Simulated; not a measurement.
# F on Pd(100): change of the work function, part 2 of 5

Wanted: Δφ(θ) for F/Pd(100), starting from the top site.

Plane-wave DFT, PBE-D3(BJ), built-in PAW (the session's first sound run).

So far, work function, upper face (eV): step 2 (the clean slab) 5.09.

### 3. The covered slab, k-mesh 4×4×1, coverage 0.111 ML

System of this step: Pd36F (F/Pd(100)). The cell holds 37 atoms: 36 Pd and 1 F. Its edges and angles: a = 8.252 Å, b = 8.252 Å, c = 25.814 Å, α = 90.0°, β = 90.0°, γ = 90.0°. Vacuum lies along c.

The clean slab as it ended is repeated in the plane and the adsorbate is set on one face; the cell's size fixes the coverage, and the k-mesh shrinks with it to keep the sampling density about even. Adsorbate and upper layers relax, since the dipole depends on the height.

File input.yaml:

```yaml
crystal:
  lattice:
    - [8.2519361364, 0.0, 0.0]
    - [0.0, 8.2519361364, 0.0]
    - [0.0, 0.0, 25.8135335588]
  atoms:
    - { symbol: Pd, position: [0.1666666667, 0.1666666667, 0.3486543204] }
    - { symbol: Pd, position: [0.0, 0.0, 0.4240023929] }
    - { symbol: Pd, position: [0.1666666667, 0.1666666667, 0.4998111788] }
    - { symbol: Pd, position: [0.0, 0.0, 0.5754165165] }
    - { symbol: Pd, position: [0.1666666667, 0.5, 0.3486543204] }
    - { symbol: Pd, position: [0.0, 0.3333333333, 0.4240023929] }
    - { symbol: Pd, position: [0.1666666667, 0.5, 0.4998111788] }
    - { symbol: Pd, position: [0.0, 0.3333333333, 0.5754165165] }
    - { symbol: Pd, position: [0.1666666667, 0.8333333333, 0.3486543204] }
    - { symbol: Pd, position: [0.0, 0.6666666667, 0.4240023929] }
    - { symbol: Pd, position: [0.1666666667, 0.8333333333, 0.4998111788] }
    - { symbol: Pd, position: [0.0, 0.6666666667, 0.5754165165] }
    - { symbol: Pd, position: [0.5, 0.1666666667, 0.3486543204] }
    - { symbol: Pd, position: [0.3333333333, 0.0, 0.4240023929] }
    - { symbol: Pd, position: [0.5, 0.1666666667, 0.4998111788] }
    - { symbol: Pd, position: [0.3333333333, 0.0, 0.5754165165] }
    - { symbol: Pd, position: [0.5, 0.5, 0.3486543204] }
    - { symbol: Pd, position: [0.3333333333, 0.3333333333, 0.4240023929] }
    - { symbol: Pd, position: [0.5, 0.5, 0.4998111788] }
    - { symbol: Pd, position: [0.3333333333, 0.3333333333, 0.5754165165] }
    - { symbol: Pd, position: [0.5, 0.8333333333, 0.3486543204] }
    - { symbol: Pd, position: [0.3333333333, 0.6666666667, 0.4240023929] }
    - { symbol: Pd, position: [0.5, 0.8333333333, 0.4998111788] }
    - { symbol: Pd, position: [0.3333333333, 0.6666666667, 0.5754165165] }
    - { symbol: Pd, position: [0.8333333333, 0.1666666667, 0.3486543204] }
    - { symbol: Pd, position: [0.6666666667, 0.0, 0.4240023929] }
    - { symbol: Pd, position: [0.8333333333, 0.1666666667, 0.4998111788] }
    - { symbol: Pd, position: [0.6666666667, 0.0, 0.5754165165] }
    - { symbol: Pd, position: [0.8333333333, 0.5, 0.3486543204] }
    - { symbol: Pd, position: [0.6666666667, 0.3333333333, 0.4240023929] }
    - { symbol: Pd, position: [0.8333333333, 0.5, 0.4998111788] }
    - { symbol: Pd, position: [0.6666666667, 0.3333333333, 0.5754165165] }
    - { symbol: Pd, position: [0.8333333333, 0.8333333333, 0.3486543204] }
    - { symbol: Pd, position: [0.6666666667, 0.6666666667, 0.4240023929] }
    - { symbol: Pd, position: [0.8333333333, 0.8333333333, 0.4998111788] }
    - { symbol: Pd, position: [0.6666666667, 0.6666666667, 0.5754165165] }
    - { symbol: F, position: [0.0, 0.0, 0.6513456796] }
kpoints:
  mp_grid: { grid: [4, 4, 1] }
hamiltonian:
  xc: pbe
  dispersion: d3bj
scf:
  occupations: { method: fermi_dirac, width: 0.1 }
  convergence: { dr2_threshold: 1.0e-08 }
efield:
  axis: 3
  dipole_correction: true
  ramp_position: 0.97
  ramp_width: 0.06
relax:
  f_tol: 0.02
  max_steps: 60
  constraints:
    - { sites: [0, 1, 4, 5, 8, 9, 12, 13, 16, 17, 20, 21, 24, 25, 28, 29, 32, 33] }
output:
  bader: true
  write_potential: true
  write_density: true
  volumetric_format: npy
```

Run with:

```bash
> dft run input.yaml --threads 4 --pin off --max-ram 12288MiB --backend cpu --events-out ev --progress --plain --runs-dir out
```

Numbers of over 12 decimals in the logs are rounded to 6 here.

Output:

```text
[...]
Crystal: 37 atoms, lattice volume = 1757.758 Å³
Basis set: ecut = 420 eV, 34447 PW (Γ), exchange–correlation on 120×120×360 points (8 copies of the dense FFT grid, shifted against one another)
Bands: 393, of which v1, the nominal top of the filled ones, is band 328 counted from 1 (327 counted from 0)
Symmetry: 8 space group operations
[...]
k-points: 6 of 16
[...]
SCF iter   1: F=—  HF=-251835.644998 eV  |F-HF|=—  |Δ(HF+E_count)|=         —  Δρ=7.81e-3  dr2=5.26e0  ethr=1.77e-3  p=-0.290 e·Å  D=-2.99e-2 V/Å  ΔV_dip=0.77 eV  dr2_dipole=8.65e-2  V_vac-E_F(+/−)=5.61/4.83 eV  ⟨swp⟩=7.3  Hψ=10359  notcnv=0  defer=80
[...]
SCF iter  14: F=-251835.418816 eV  HF=-251835.418816 eV  |F-HF|=2.94e-8  |Δ(HF+E_count)|=   6.37e-8  Δρ=3.55e-7  dr2=4.22e-9  ethr=1.53e-12  p=-0.298 e·Å  D=-3.06e-2 V/Å  ΔV_dip=0.79 eV  dr2_dipole=2.75e-11  V_vac-E_F(+/−)=5.88/5.09 eV  ⟨swp⟩=7.3  Hψ=15131  notcnv=0
SCF 1 converged in 14 iterations: F = -251835.418816 eV  dr2 = 4.22e-9
[...]
relax step   1: F+E_penalty+E_count = -251835.41881554 eV  Δ(F+E_penalty+E_count) = +0.000e0 eV  max|allowed force component| = 1.948e-1 eV/Å  Δτ_max = 0.0000 Å  (14 SCF iters, accepted)
[...]
SCF iter  12: F=-251835.432169 eV  HF=-251835.432169 eV  |F-HF|=3.56e-8  |Δ(HF+E_count)|=   3.19e-8  Δρ=3.52e-7  dr2=5.25e-9  ethr=1.53e-12  p=-0.322 e·Å  D=-3.31e-2 V/Å  ΔV_dip=0.85 eV  dr2_dipole=3.53e-12  V_vac-E_F(+/−)=5.95/5.09 eV  ⟨swp⟩=8.0  Hψ=13837  notcnv=0
SCF 2 converged in 12 iterations: F = -251835.432169 eV  dr2 = 5.25e-9
relax step   2: F+E_penalty+E_count = -251835.43216886 eV  Δ(F+E_penalty+E_count) = -1.335e-2 eV  max|allowed force component| = 6.091e-2 eV/Å  Δτ_max = 0.0673 Å  (12 SCF iters, accepted)
SCF iter   1: F=—  HF=-251835.433628 eV  |F-HF|=—  |Δ(HF+E_count)|=         —  Δρ=2.90e-4  dr2=1.99e-3  ethr=2.03e-6  p=-0.322 e·Å  D=-3.31e-2 V/Å  ΔV_dip=0.85 eV  dr2_dipole=7.76e-5  V_vac-E_F(+/−)=5.95/5.09 eV  ⟨swp⟩=3.3  Hψ=4445  notcnv=0  defer=198
[...]
SCF iter   9: F=-251835.432969 eV  HF=-251835.432969 eV  |F-HF|=1.01e-7  |Δ(HF+E_count)|=   2.76e-7  Δρ=5.22e-7  dr2=9.09e-9  ethr=1.53e-12  p=-0.320 e·Å  D=-3.29e-2 V/Å  ΔV_dip=0.85 eV  dr2_dipole=2.03e-12  V_vac-E_F(+/−)=5.94/5.09 eV  ⟨swp⟩=7.8  Hψ=15334  notcnv=0
SCF 3 converged in 9 iterations: F = -251835.432969 eV  dr2 = 9.09e-9
relax step   3: F+E_penalty+E_count = -251835.43296937 eV  Δ(F+E_penalty+E_count) = -8.005e-4 eV  max|allowed force component| = 3.256e-2 eV/Å  Δτ_max = 0.0051 Å  (9 SCF iters, accepted)
SCF iter   1: F=—  HF=-251835.433471 eV  |F-HF|=—  |Δ(HF+E_count)|=         —  Δρ=9.58e-5  dr2=2.89e-4  ethr=9.96e-8  p=-0.320 e·Å  D=-3.29e-2 V/Å  ΔV_dip=0.85 eV  dr2_dipole=4.46e-5  V_vac-E_F(+/−)=5.94/5.09 eV  ⟨swp⟩=3.5  Hψ=4928  notcnv=0  defer=199
[...]
SCF iter   8: F=-251835.433010 eV  HF=-251835.433010 eV  |F-HF|=3.59e-8  |Δ(HF+E_count)|=   4.28e-8  Δρ=2.28e-7  dr2=1.73e-9  ethr=1.53e-12  p=-0.318 e·Å  D=-3.28e-2 V/Å  ΔV_dip=0.85 eV  dr2_dipole=2.31e-11  V_vac-E_F(+/−)=5.94/5.09 eV  ⟨swp⟩=8.2  Hψ=13940  notcnv=0
SCF 4 converged in 8 iterations: F = -251835.433010 eV  dr2 = 1.73e-9
relax step   4: F+E_penalty+E_count = -251835.43301035 eV  Δ(F+E_penalty+E_count) = -4.099e-5 eV  max|allowed force component| = 3.243e-3 eV/Å  Δτ_max = 0.0018 Å  (8 SCF iters, accepted)
NSCF: frozen V_eff on 6 k-points
the search or the solves at the SCF's close seem to have found levels that the self-consistency loop had missed (the run counts 5). By its estimate they hold under 1e-12 electrons; where the run keeps them, the occupations were computed again with them
[...]
SCF converged after 8 iterations
Free energy (F): -251835.433010 eV
[...]
Internal energy: -251833.100631 eV  (E = F + TS)
E sigma→0 (E₀):  -251834.266820 eV
Entropy (-TS):   -2.332380 eV (-63.037 meV/atom)
Fermi energy:    2.191335 eV
Dipole field:    D = -0.032776 V/Å  (p = -0.318389 e·Å, saw-weighted, corrected)
Work function:   Φ+ = 5.9372 eV   Φ− = 5.0911 eV
[...]
--- Forces (eV/Å), atoms counted from 1 ---
  atom   1  Pd    -0.00248813    -0.00248813    -0.02081925
  atom   2  Pd    -0.00000000     0.00000000    -0.00724112
  atom   3  Pd     0.00001243     0.00001243    -0.00001471
  atom   4  Pd    -0.00000000     0.00000000    -0.00300865
  atom   5  Pd    -0.00514936     0.00000000    -0.02856587
  atom   6  Pd     0.00000000    -0.04503783     0.05213096
  atom   7  Pd    -0.00005788     0.00000000     0.00003346
  atom   8  Pd     0.00000000    -0.00014176    -0.00007093
  atom   9  Pd    -0.00248813     0.00248813    -0.02081925
  atom  10  Pd     0.00000000     0.04503783     0.05213096
  atom  11  Pd     0.00001243    -0.00001243    -0.00001471
  atom  12  Pd     0.00000000     0.00014176    -0.00007093
  atom  13  Pd     0.00000000    -0.00514936    -0.02856587
  atom  14  Pd    -0.04503783     0.00000000     0.05213096
  atom  15  Pd     0.00000000    -0.00005788     0.00003346
  atom  16  Pd    -0.00014176     0.00000000    -0.00007093
  atom  17  Pd     0.00000000     0.00000000    -0.04074156
  atom  18  Pd    -0.01630349    -0.01630349     0.00915311
  atom  19  Pd     0.00000000     0.00000000     0.00005732
  atom  20  Pd    -0.00024866    -0.00024866     0.00007396
  atom  21  Pd     0.00000000     0.00514936    -0.02856587
  atom  22  Pd    -0.01630349     0.01630349     0.00915311
  atom  23  Pd     0.00000000     0.00005788     0.00003346
  atom  24  Pd    -0.00024866     0.00024866     0.00007396
  atom  25  Pd     0.00248813    -0.00248813    -0.02081925
  atom  26  Pd     0.04503783     0.00000000     0.05213096
  atom  27  Pd    -0.00001243     0.00001243    -0.00001471
  atom  28  Pd     0.00014176     0.00000000    -0.00007093
  atom  29  Pd     0.00514936     0.00000000    -0.02856587
  atom  30  Pd     0.01630349    -0.01630349     0.00915311
  atom  31  Pd     0.00005788     0.00000000     0.00003346
  atom  32  Pd     0.00024866    -0.00024866     0.00007396
  atom  33  Pd     0.00248813     0.00248813    -0.02081925
  atom  34  Pd     0.01630349     0.01630349     0.00915311
  atom  35  Pd    -0.00001243    -0.00001243    -0.00001471
  atom  36  Pd     0.00024866     0.00024866     0.00007396
  atom  37  F      0.00000000     0.00000000     0.00324345
  max |Σ_I F_I| component: 7.69e-6 eV/Å
--- Band table (eV; the first three rows and the last of 6) ---
  k-point 0: bands = [... 324 lower, 2.0736, 2.0736, 2.0791, 2.1335, 2.1461, 2.1461, 2.1714, 2.1764, ... 61 higher]
  k-point 1: bands = [... 324 lower, 2.1013, 2.1107, 2.1152, 2.1199, 2.1418, 2.1535, 2.2075, 2.2298, ... 61 higher]
  k-point 2: bands = [... 324 lower, 2.0864, 2.0929, 2.1516, 2.1574, 2.1684, 2.1728, 2.3035, 2.3136, ... 61 higher]
  k-point 5: bands = [... 324 lower, 2.1414, 2.1472, 2.1472, 2.2323, 2.2323, 2.2447, 2.2489, 2.4826, ... 61 higher]
--- Relaxed structure (4 steps of the walk, 4 accepted, 0 SCFs on fresh bases) ---
  F+E_penalty+E_count = -251835.43301035 eV   max|allowed force component| = 3.243e-3 eV/Å
  atoms:
    - { symbol: Pd, position: [0.1666666667, 0.1666666667, 0.3486543204] }
    - { symbol: Pd, position: [0.0, 0.0, 0.4240023929] }
    - { symbol: Pd, position: [0.165856, 0.165856, 0.499916] }
    - { symbol: Pd, position: [0, 0.0, 0.577924] }
    - { symbol: Pd, position: [0.1666666667, 0.5, 0.3486543204] }
    - { symbol: Pd, position: [0.0, 0.3333333333, 0.4240023929] }
    - { symbol: Pd, position: [0.166625, 0.5, 0.499287] }
    - { symbol: Pd, position: [0, 0.334639, 0.574934] }
    - { symbol: Pd, position: [0.1666666667, 0.8333333333, 0.3486543204] }
    - { symbol: Pd, position: [0.0, 0.6666666667, 0.4240023929] }
    - { symbol: Pd, position: [0.165856, 0.834144, 0.499916] }
    - { symbol: Pd, position: [0, 0.665361, 0.574934] }
    - { symbol: Pd, position: [0.5, 0.1666666667, 0.3486543204] }
    - { symbol: Pd, position: [0.3333333333, 0.0, 0.4240023929] }
    - { symbol: Pd, position: [0.5, 0.166625, 0.499287] }
    - { symbol: Pd, position: [0.334639, 0.0, 0.574934] }
    - { symbol: Pd, position: [0.5, 0.5, 0.3486543204] }
    - { symbol: Pd, position: [0.3333333333, 0.3333333333, 0.4240023929] }
    - { symbol: Pd, position: [0.5, 0.5, 0.499300] }
    - { symbol: Pd, position: [0.333987, 0.333987, 0.574891] }
    - { symbol: Pd, position: [0.5, 0.8333333333, 0.3486543204] }
    - { symbol: Pd, position: [0.3333333333, 0.6666666667, 0.4240023929] }
    - { symbol: Pd, position: [0.5, 0.833375, 0.499287] }
    - { symbol: Pd, position: [0.333987, 0.666013, 0.574891] }
    - { symbol: Pd, position: [0.8333333333, 0.1666666667, 0.3486543204] }
    - { symbol: Pd, position: [0.6666666667, 0.0, 0.4240023929] }
    - { symbol: Pd, position: [0.834144, 0.165856, 0.499916] }
    - { symbol: Pd, position: [0.665361, 0.0, 0.574934] }
    - { symbol: Pd, position: [0.8333333333, 0.5, 0.3486543204] }
    - { symbol: Pd, position: [0.6666666667, 0.3333333333, 0.4240023929] }
    - { symbol: Pd, position: [0.833375, 0.5, 0.499287] }
    - { symbol: Pd, position: [0.666013, 0.333987, 0.574891] }
    - { symbol: Pd, position: [0.8333333333, 0.8333333333, 0.3486543204] }
    - { symbol: Pd, position: [0.6666666667, 0.6666666667, 0.4240023929] }
    - { symbol: Pd, position: [0.834144, 0.834144, 0.499916] }
    - { symbol: Pd, position: [0.666013, 0.666013, 0.574891] }
    - { symbol: F, position: [0, 0.0, 0.653814] }
--- Bader charges: 37 sites ---
  site symbol  charge [e]  shift [e]
     0     Pd     -0.0308     0.0000
     1     Pd      0.0288     0.0000
     2     Pd      0.0217     0.0000
     3     Pd      0.2785     0.0010
     4     Pd     -0.0313     0.0000
     5     Pd      0.0318     0.0000
     6     Pd      0.0312     0.0000
     7     Pd      0.0237     0.0000
     8     Pd     -0.0308     0.0000
     9     Pd      0.0318     0.0000
    10     Pd      0.0217     0.0000
    11     Pd      0.0237     0.0000
    12     Pd     -0.0313     0.0000
    13     Pd      0.0318     0.0000
    14     Pd      0.0312     0.0000
    15     Pd      0.0237     0.0000
    16     Pd     -0.0233     0.0000
    17     Pd      0.0296     0.0000
    18     Pd      0.0342     0.0000
    19     Pd     -0.0113     0.0000
    20     Pd     -0.0313     0.0000
    21     Pd      0.0296     0.0000
    22     Pd      0.0312     0.0000
    23     Pd     -0.0113     0.0000
    24     Pd     -0.0308     0.0000
    25     Pd      0.0318     0.0000
    26     Pd      0.0217     0.0000
    27     Pd      0.0237     0.0000
    28     Pd     -0.0313     0.0000
    29     Pd      0.0296     0.0000
    30     Pd      0.0312     0.0000
    31     Pd     -0.0113     0.0000
    32     Pd     -0.0308     0.0000
    33     Pd      0.0296     0.0000
    34     Pd      0.0217     0.0000
    35     Pd     -0.0113     0.0000
    36      F     -0.5761     0.0010
  estimated error of the sums over rays = 3.0e-4 e
```

The job ended after 14 min (4 threads of Arm Neoverse V1, shared host; peak memory 9.7 GiB).

This run has no spin polarisation although its electron count is odd.

Relaxation path:

| step | energy less that of the first step (eV) | largest force component (eV/Å) |
| --- | --- | --- |
| 1 | 0.0000 | 0.1948 |
| 2 | -0.0134 | 0.0609 |
| 3 | -0.0142 | 0.0326 |
| 4 | -0.0142 | 0.0032 |

Forces are held to the 8 operations that the run works with; a distortion that breaks them can't arise in this run.

The atoms that moved most (Å):

| atom | dx | dy | dz | length |
| --- | --- | --- | --- | --- |
| Pd4 | 0.000 | 0.000 | 0.065 | 0.065 |
| F37 | 0.000 | 0.000 | 0.064 | 0.064 |
| Pd16 | 0.011 | 0.000 | -0.012 | 0.016 |
| Pd8 | 0.000 | 0.011 | -0.012 | 0.016 |
| Pd28 | -0.011 | 0.000 | -0.012 | 0.016 |
| Pd12 | 0.000 | -0.011 | -0.012 | 0.016 |
| Pd20 | 0.005 | 0.005 | -0.014 | 0.016 |
| Pd24 | 0.005 | -0.005 | -0.014 | 0.016 |

Final coordinates:

```cif
data_structure
_symmetry_space_group_name_H-M 'P 1'
_symmetry_Int_Tables_number 1
_cell_length_a 8.2519
_cell_length_b 8.2519
_cell_length_c 25.8135
_cell_angle_alpha 90.000
_cell_angle_beta 90.000
_cell_angle_gamma 90.000
_cell_volume 1757.76
loop_
_atom_site_label
_atom_site_type_symbol
_atom_site_fract_x
_atom_site_fract_y
_atom_site_fract_z
_atom_site_occupancy
Pd1 Pd 0.16667 0.16667 0.34865 1
Pd2 Pd 0.00000 0.00000 0.42400 1
Pd3 Pd 0.16586 0.16586 0.49992 1
Pd4 Pd 0.00000 0.00000 0.57792 1
Pd5 Pd 0.16667 0.50000 0.34865 1
Pd6 Pd 0.00000 0.33333 0.42400 1
Pd7 Pd 0.16663 0.50000 0.49929 1
Pd8 Pd 0.00000 0.33464 0.57493 1
Pd9 Pd 0.16667 0.83333 0.34865 1
Pd10 Pd 0.00000 0.66667 0.42400 1
Pd11 Pd 0.16586 0.83414 0.49992 1
Pd12 Pd 0.00000 0.66536 0.57493 1
Pd13 Pd 0.50000 0.16667 0.34865 1
Pd14 Pd 0.33333 0.00000 0.42400 1
Pd15 Pd 0.50000 0.16663 0.49929 1
Pd16 Pd 0.33464 0.00000 0.57493 1
Pd17 Pd 0.50000 0.50000 0.34865 1
Pd18 Pd 0.33333 0.33333 0.42400 1
Pd19 Pd 0.50000 0.50000 0.49930 1
Pd20 Pd 0.33399 0.33399 0.57489 1
Pd21 Pd 0.50000 0.83333 0.34865 1
Pd22 Pd 0.33333 0.66667 0.42400 1
Pd23 Pd 0.50000 0.83337 0.49929 1
Pd24 Pd 0.33399 0.66601 0.57489 1
Pd25 Pd 0.83333 0.16667 0.34865 1
Pd26 Pd 0.66667 0.00000 0.42400 1
Pd27 Pd 0.83414 0.16586 0.49992 1
Pd28 Pd 0.66536 0.00000 0.57493 1
Pd29 Pd 0.83333 0.50000 0.34865 1
Pd30 Pd 0.66667 0.33333 0.42400 1
Pd31 Pd 0.83337 0.50000 0.49929 1
Pd32 Pd 0.66601 0.33399 0.57489 1
Pd33 Pd 0.83333 0.83333 0.34865 1
Pd34 Pd 0.66667 0.66667 0.42400 1
Pd35 Pd 0.83414 0.83414 0.49992 1
Pd36 Pd 0.66601 0.66601 0.57489 1
F37 F 0.00000 0.00000 0.65381 1
```

Numbers from this step:

```
energy at zero smearing        : -251834.2668 eV
work function, upper face      : 5.937 eV
work function, lower face      : 5.091 eV
dipole along the normal        : -0.3184 e·Å
step between the vacuum levels : 0.8461 eV
```

Running mean over 1.945 Å of the planar mean; the ramp of the sawtooth is left out. The electron's electrostatic potential energy less the Fermi level by z:

z (Å), electron's electrostatic potential energy less the Fermi level (eV) and a bar from the least value:
```
      3.5       5.09 ############################
      4.0       5.09 ############################
      4.5       5.09 ############################
      5.0       5.09 ############################
      5.5       5.08 ############################
      6.0       5.05 ############################
      6.5       4.94 ############################
      7.0       4.52 ###########################
      7.5       2.70 #######################
      8.0      -1.68 ##############
      8.5      -6.19 #####
      9.0      -8.08 #
      9.5      -8.41 
     10.0      -8.47 
     10.5      -8.54 
     11.0      -8.60 
     11.5      -8.60 
     12.0      -8.59 
     12.5      -8.61 
     13.0      -8.58 
     13.5      -8.46 
     14.0      -8.40 
     14.5      -8.34 #
     15.0      -7.78 ##
     15.5      -5.06 #######
     16.0      -0.23 #################
     16.5       3.50 #########################
     17.0       4.86 ############################
     17.5       5.35 #############################
     18.0       5.72 ##############################
     18.5       5.91 ##############################
     19.0       5.93 ##############################
     19.5       5.94 ##############################
     20.0       5.94 ##############################
     20.5       5.94 ##############################
     21.0       5.94 ##############################
     21.5       5.94 ##############################
     22.0       5.94 ##############################
     22.5       5.94 ##############################
```

The relaxation took 4 steps and lowered the energy by 0.014 eV; the largest force on the free atoms ends at 0.0032 eV/Å.

The covered face has 5.94 eV, +0.84 eV against the clean one; the bare back face has moved by -0.00 eV, a measure of how thin the slab is.

(Part 2 of 5 ends here.)

[Logs are printed without paths, hosts, clocks, repeated set-up lines and the standing remarks that a program may print on its own settings, such as how far it seeks lower states.]

[Hosts, paths, dates, database ids (printed as entryN), source tags and the programs' standing remarks are cut or masked in the printed files.]

[Maps of the electrostatic potential energy from the program leave out the sawtooth potential of an applied field or a dipole correction, so their vacuum need not be flat; planar profiles and work functions include it.]
